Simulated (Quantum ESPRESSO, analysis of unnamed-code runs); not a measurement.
## V_Si-V_C (Si site 2) axial in SiC (P6_3mc): configuration coordinates (+1/0) (Quantum ESPRESSO)

How strongly does a change of charge (+1/0) at V_Si-V_C (Si site 2) axial couple to the lattice of SiC (P6_3mc)? Model: a cell of 96 host atoms with 1 Si and 1 C taken out.

Calculated with Quantum ESPRESSO 7.5; Quantum ESPRESSO plane-wave DFT, PBE, GBRV 1.5 PBE potentials; two charge states of a defect supercell and the line between their minima.

This is a report of a sequence of runs, with most program output left out.

### 1. The starting structure

The cell holds 94 atoms: 47 Si and 47 C. Cell: a = 10.714 Å, b = 10.714 Å, c = 10.126 Å, α = 90.0°, β = 90.0°, γ = 120.0°. It derives from SiC. Nearest the centre at fractional (0.667, 0.500, 0.844): Si83 at 2.35 Å, Si81 at 2.38 Å, C87 at 2.39 Å, Si59 at 2.39 Å, C65 at 2.39 Å, C89 at 2.40 Å, Si79 at 3.20 Å, C72 at 3.21 Å. The cell carries charge +1.

The host's cell was relaxed beforehand at this level; the supercell's shortest repeat is 10.1 Å, and it is sampled at the zone centre.

### 2. Relaxation at charge +1

Each charge is relaxed from slightly displaced atoms, without symmetry and at a held total moment; a net charge is offset by a uniform background.

pw.in

```
&CONTROL
  calculation = 'relax'
  prefix = 'pwscf'
  outdir = './tmp'
  pseudo_dir = './pseudo'
  tprnfor = .true.
  disk_io = 'low'
  nstep = 90
  forc_conv_thr = 0.00047
  etot_conv_thr = 0.0001
/
&SYSTEM
  ibrav = 0
  nat = 94
  ntyp = 2
  ecutwfc = 45
  ecutrho = 360
  nbnd = 196
  occupations = 'smearing'
  smearing = 'fd'
  degauss = 0.00073499
  nspin = 2
  starting_magnetization(1) = 0.125
  starting_magnetization(2) = 0.125
  tot_magnetization = 1
  tot_charge = 1
  nosym = .true.
/
&ELECTRONS
  conv_thr = 9d-08
  electron_maxstep = 100
  mixing_beta = 0.3
/
&IONS
  ion_dynamics = 'bfgs'
/
ATOMIC_SPECIES
Si    28.0850 si_pbe_v1.uspp.F.UPF
C     12.0110 c_pbe_v1.2.uspp.F.UPF
CELL_PARAMETERS angstrom
   9.2789680292    5.3572145587    0.0000000000
  -9.2789680292    5.3572145587    0.0000000000
   0.0000000000    0.0000000000   10.1255594707
ATOMIC_POSITIONS crystal
Si     0.0004192325    0.0004172438    0.4994454690
Si     0.1653102889    0.3334166499    0.4983825519
[... 6 atom lines left out ...]
Si     0.3331983322    0.3329449331    0.7461683544
[... 2 atom lines left out ...]
Si     0.3341648050    0.1688056714    0.9986529261
[... 5 atom lines left out ...]
C      0.3324682940    0.1677403487    0.6881542459
[... 5 atom lines left out ...]
C      0.3335966929    0.3348812775    0.9349910973
[... 6 atom lines left out ...]
Si     0.0009162061    0.6676219007    0.7493931987
[... 2 atom lines left out ...]
Si    -0.0020713767    0.5012188528    0.9985160553
[... 5 atom lines left out ...]
C      0.0006674065    0.5020543438    0.6875854719
[... 5 atom lines left out ...]
C      0.0010731768    0.6654092370    0.9375368877
[... 3 atom lines left out ...]
Si     0.6678943930    0.3348101513    0.4998713158
[... 1 atom line left out ...]
Si     0.4994810666    0.3328015353    0.2494525161
[... 2 atom lines left out ...]
Si     0.4991018625    0.1634935889    0.7495877771
[... 1 atom line left out ...]
Si     0.8334144014    0.3334522981    0.7487822074
[... 1 atom line left out ...]
Si     0.6640683611    0.3325265968    1.0018276641
[... 2 atom lines left out ...]
C      0.6662106550    0.3333653085    0.1873312416
[... 2 atom lines left out ...]
C      0.6672508370    0.3323551848    0.6881026847
[... 4 atom lines left out ...]
C      0.4997787107    0.1691752131    0.9364390282
[... 1 atom line left out ...]
C      0.8319908931    0.3354017994    0.9380084204
Si     0.4998552704    0.5002526255    0.4985768092
[... 1 atom line left out ...]
Si     0.8327128850    0.6687030030    0.4997606208
[... 1 atom line left out ...]
Si     0.6646178786    0.6662328924    0.2501862972
Si     0.8331989571    0.5011313501    0.2504001343
Si     0.4996870176    0.6630798902    0.7512120195
Si     0.8332413607    0.8333860216    0.7477488536
Si     0.5006684970    0.5014124275    0.9997270243
Si     0.6663251833    0.8328608209    1.0015595869
Si     0.8302354368    0.6636034818    0.9988239717
C      0.4938567091    0.4970393852    0.1865130099
[... 1 atom line left out ...]
C      0.8341558222    0.6690098524    0.1875318306
C      0.4999639513    0.4998863577    0.6873568243
C      0.6680912434    0.8334559243    0.6876194831
C      0.8332059469    0.6682251385    0.6862862948
[... 1 atom line left out ...]
C      0.6648062401    0.6648181370    0.4404957143
C      0.8338647417    0.4981705762    0.4390880136
C      0.4966471418    0.6627016546    0.9383136067
C      0.8334002529    0.8334994176    0.9363473851
K_POINTS gamma
```

On the command line:

```
OMP_NUM_THREADS=1 mpirun -n 4 pw.x -in pw.in > pw.out
```

Run time: 26 min. Hardware: 4 MPI ranks of Arm Neoverse V2, shared host; peak memory 2.8 GiB; 1.7 h of CPU time.

The steps of the relaxation:

```
step  energy less that of the first step (eV)
   0                                   0.0000
   1                                  -0.9051
   2                                  -1.1207
   3                                  -1.1951
   4                                  -1.2518
   5                                  -1.2712
   6                                  -1.2816
   7                                  -1.2862
   8                                  -1.2883
   9                                  -1.2891
  10                                  -1.2894
  11                                  -1.2896
```

The atoms that moved most (Å):

```csv
atom,dx,dy,dz,length
C87,-0.139,-0.078,-0.073,0.175
C65,0.119,-0.095,-0.076,0.170
C89,-0.002,0.159,-0.059,0.169
C84,0.037,0.053,0.015,0.067
Si83,-0.006,0.041,0.047,0.063
C93,0.025,0.053,-0.005,0.058
Si35,-0.013,-0.046,0.020,0.052
Si79,-0.022,0.043,-0.017,0.051
```

Levels next to the filling edge at the end (bands from 1, the run's own zero):

| spin | band | energy (eV) | filled by count |
| --- | --- | --- | --- |
| up | 184 | 8.576 | yes |
| up | 185 | 8.801 | yes |
| up | 186 | 8.886 | yes |
| up | 187 | 8.954 | yes |
| up | 188 | 9.262 | yes |
| up | 189 | 9.999 | no |
| up | 190 | 11.125 | no |
| up | 191 | 11.151 | no |
| up | 192 | 11.358 | no |
| up | 193 | 11.489 | no |
| down | 183 | 8.372 | yes |
| down | 184 | 8.677 | yes |
| down | 185 | 8.891 | yes |
| down | 186 | 8.921 | yes |
| down | 187 | 8.970 | yes |
| down | 188 | 9.920 | no |
| down | 189 | 10.423 | no |
| down | 190 | 11.152 | no |
| down | 191 | 11.153 | no |
| down | 192 | 11.363 | no |

First to last step the energy falls by 1.290 eV; the largest move, 0.18 Å, is that of C87.

### 3. Relaxation at charge 0

The state with one electron more starts from the ideal cell with other random displacements.

pw.in

```
&CONTROL
  calculation = 'relax'
  prefix = 'pwscf'
  outdir = './tmp'
  pseudo_dir = './pseudo'
  tprnfor = .true.
  disk_io = 'low'
  nstep = 90
  forc_conv_thr = 0.00047
  etot_conv_thr = 0.0001
/
&SYSTEM
  ibrav = 0
  nat = 94
  ntyp = 2
  ecutwfc = 45
  ecutrho = 360
  nbnd = 197
  occupations = 'smearing'
  smearing = 'fd'
  degauss = 0.00073499
  nspin = 2
  starting_magnetization(1) = 0.125
  starting_magnetization(2) = 0.125
  tot_magnetization = 2
  nosym = .true.
/
&ELECTRONS
  conv_thr = 9d-08
  electron_maxstep = 100
  mixing_beta = 0.3
/
&IONS
  ion_dynamics = 'bfgs'
/
ATOMIC_SPECIES
Si    28.0850 si_pbe_v1.uspp.F.UPF
C     12.0110 c_pbe_v1.2.uspp.F.UPF
CELL_PARAMETERS angstrom
   9.2789680292    5.3572145587    0.0000000000
  -9.2789680292    5.3572145587    0.0000000000
   0.0000000000    0.0000000000   10.1255594707
ATOMIC_POSITIONS crystal
Si    -0.0004672666   -0.0000318512    0.5016116190
Si     0.1669292003    0.3330552459    0.5021165923
[... 56 atom lines left out ...]
Si     0.6661726130    0.3312898677    0.9997909445
[... 5 atom lines left out ...]
C      0.6656565529    0.3316236050    0.6855042767
[... 15 atom lines left out ...]
Si     0.4984919876    0.4985867991    1.0007470940
[... 1 atom line left out ...]
Si     0.8314183828    0.6659273659    0.9994977071
[... 3 atom lines left out ...]
C      0.5002853375    0.5001374103    0.6870658412
[... 1 atom line left out ...]
C      0.8323416939    0.6661110138    0.6874357609
[... 4 atom lines left out ...]
C      0.8340154868    0.8344349176    0.9385806160
K_POINTS gamma
```

The job ended after 21 min (4 MPI ranks; peak memory 2.9 GiB).

Relaxation path:

| step | energy less that of the first step (eV) |
| --- | --- |
| 0 | 0.0000 |
| 1 | -0.8372 |
| 2 | -1.0107 |
| 3 | -1.0539 |
| 4 | -1.0857 |
| 5 | -1.1031 |
| 6 | -1.1079 |
| 7 | -1.1115 |
| 8 | -1.1126 |
| 9 | -1.1131 |
| 10 | -1.1134 |
| 11 | -1.1135 |

The atoms that moved most (Å):

| atom | dx | dy | dz | length |
| --- | --- | --- | --- | --- |
| C89 | 0.001 | 0.129 | -0.050 | 0.138 |
| C87 | -0.109 | -0.064 | -0.046 | 0.134 |
| C65 | 0.098 | -0.049 | -0.032 | 0.114 |
| C46 | -0.005 | -0.058 | 0.007 | 0.059 |
| Si55 | -0.044 | 0.031 | -0.023 | 0.058 |
| C45 | 0.004 | 0.017 | -0.052 | 0.054 |
| C94 | 0.003 | -0.044 | -0.010 | 0.045 |
| C70 | -0.043 | 0.006 | 0.011 | 0.045 |

Levels next to the filling edge at the end (bands from 1, the run's own zero):

```
spin  band  energy (eV)  filled by count
  up   185        8.834              yes
  up   186        8.835              yes
  up   187        8.945              yes
  up   188        9.524              yes
  up   189        9.525              yes
  up   190       11.091               no
  up   191       11.094               no
  up   192       11.319               no
  up   193       11.442               no
  up   194       11.443               no
down   183        8.409              yes
down   184        8.893              yes
down   185        8.894              yes
down   186        8.959              yes
down   187        9.259              yes
down   188       10.459               no
down   189       10.460               no
down   190       11.120               no
down   191       11.123               no
down   192       11.325               no
```

From the first step to the last the energy fell by 1.113 eV, and the largest move was 0.14 Å (C89).

### 4. Single points along the line

The straight line between the two minima reduces the change of structure to one coordinate; points past both ends test how harmonic the wells are.

R(λ) = R₀ + λ (R₁ − R₀), centre of mass held: λ = 0 is the minimum of charge 0, λ = 1 that of charge +1. One of the runs, charge +1 at λ = 0:

pw.in

```
&CONTROL
  calculation = 'scf'
  prefix = 'pwscf'
  outdir = './tmp'
  pseudo_dir = './pseudo'
  tprnfor = .true.
  disk_io = 'low'
/
&SYSTEM
  ibrav = 0
  nat = 94
  ntyp = 2
  ecutwfc = 45
  ecutrho = 360
  nbnd = 196
  occupations = 'smearing'
  smearing = 'fd'
  degauss = 0.00073499
  nspin = 2
  starting_magnetization(1) = 0.125
  starting_magnetization(2) = 0.125
  tot_magnetization = 1
  tot_charge = 1
  nosym = .true.
/
&ELECTRONS
  conv_thr = 9d-08
  electron_maxstep = 100
  mixing_beta = 0.3
  startingpot = 'file'
  startingwfc = 'file'
/
ATOMIC_SPECIES
Si    28.0850 si_pbe_v1.uspp.F.UPF
C     12.0110 c_pbe_v1.2.uspp.F.UPF
CELL_PARAMETERS angstrom
   9.2789680292    5.3572145587    0.0000000000
  -9.2789680292    5.3572145587    0.0000000000
   0.0000000000    0.0000000000   10.1255594707
ATOMIC_POSITIONS crystal
Si    -0.0008557305   -0.0006223525    0.5003645268
Si     0.1670849712    0.3335043089    0.5003453473
[... 56 atom lines left out ...]
Si     0.6663066685    0.3333915127    1.0028113836
[... 5 atom lines left out ...]
C      0.6663606010    0.3217776953    0.6823747413
[... 15 atom lines left out ...]
Si     0.4995581202    0.5001376325    1.0028971643
[... 1 atom line left out ...]
Si     0.8333333164    0.6671492670    1.0029250895
[... 3 atom lines left out ...]
C      0.4884339251    0.5000212799    0.6825456034
[... 1 atom line left out ...]
C      0.8444699180    0.6780909045    0.6825105904
[... 4 atom lines left out ...]
C      0.8300788896    0.8301747560    0.9376187148
K_POINTS gamma
```

Elapsed: 3.2 min, on 4 MPI ranks; peak memory 2.9 GiB; 13 min of CPU time.

Energies over each state's relaxed minimum (eV):

| λ | Q (amu½ Å) | charge +1 | charge 0 |
| --- | --- | --- | --- |
| -0.4 | -0.228 | 0.2178 | 0.0185 |
| 0 | 0.000 | 0.1118 | 0.0000 |
| 0.5 | 0.284 | 0.0281 | 0.0294 |
| 1 | 0.569 | 0.0000 | 0.1173 |
| 1.4 | 0.797 | 0.0183 | 0.2297 |

The 8 points took 21 min together.

### 5. Configuration-coordinate diagram

Each curve is fitted by a parabola E = ½ Ω² Q² through its minimum; S = relaxation energy / ħΩ.

ΔQ = 0.569 amu½ Å, ΔR = 0.126 Å, modal mass 20.2 amu.

| state | ħΩ (meV) | relaxation energy (eV) | S | largest miss (meV) |
| --- | --- | --- | --- | --- |
| charge +1 | 53.6 | 0.112 | 2.08 | 0.5 |
| charge 0 | 55.0 | 0.117 | 2.13 | 0.2 |

### 6. Outcome

| Item | Value |
| --- | --- |
| ΔQ | 0.57 amu½ Å |
| relaxation energy of charge plus 1 | 0.11 eV |
| relaxation energy of charge 0 | 0.12 eV |
| Huang–Rhys factor of charge 0 | 2.1 |

What this shows: The change of charge moves the atoms by ΔQ = 0.57 amu½ Å, and the cell's lattice takes up 0.11 eV (charge +1) and 0.12 eV (charge 0). From the minimum of charge 0 to that of charge +1 the largest moves are 0.04 to 0.05 Å, by 3 C atoms, 2.5 Å from the defect's centre. These are differences at fixed charge from uncorrected cell energies; ions beyond the cell can't answer, so in an ionic host they are too small. A state holds opposite spins on neighbouring atoms (absolute moment well over the net one), so it is no pure spin state, and other spins weren't tried. No level is placed here, since that needs the host's edges and a correction. The runs told in this session's steps took 68 min of wall time together, on 4 MPI ranks. Limits: one start from small random displacements, which can miss a deeper distorted minimum; one cell of 94 atoms at the zone centre, images 10.1 Å apart; that one point can miss the host's band edges, so a level near an edge may be bound by the sampling alone; PBE makes the gap too small and tends to spread out bound carriers.

[Logs are printed without paths, hosts, clocks, repeated set-up lines and the standing remarks that a program may print on its own settings, such as how far it seeks lower states.]

[Hosts, paths, dates, database ids (printed as entryN), source tags and the programs' standing remarks are cut or masked in the printed files.]
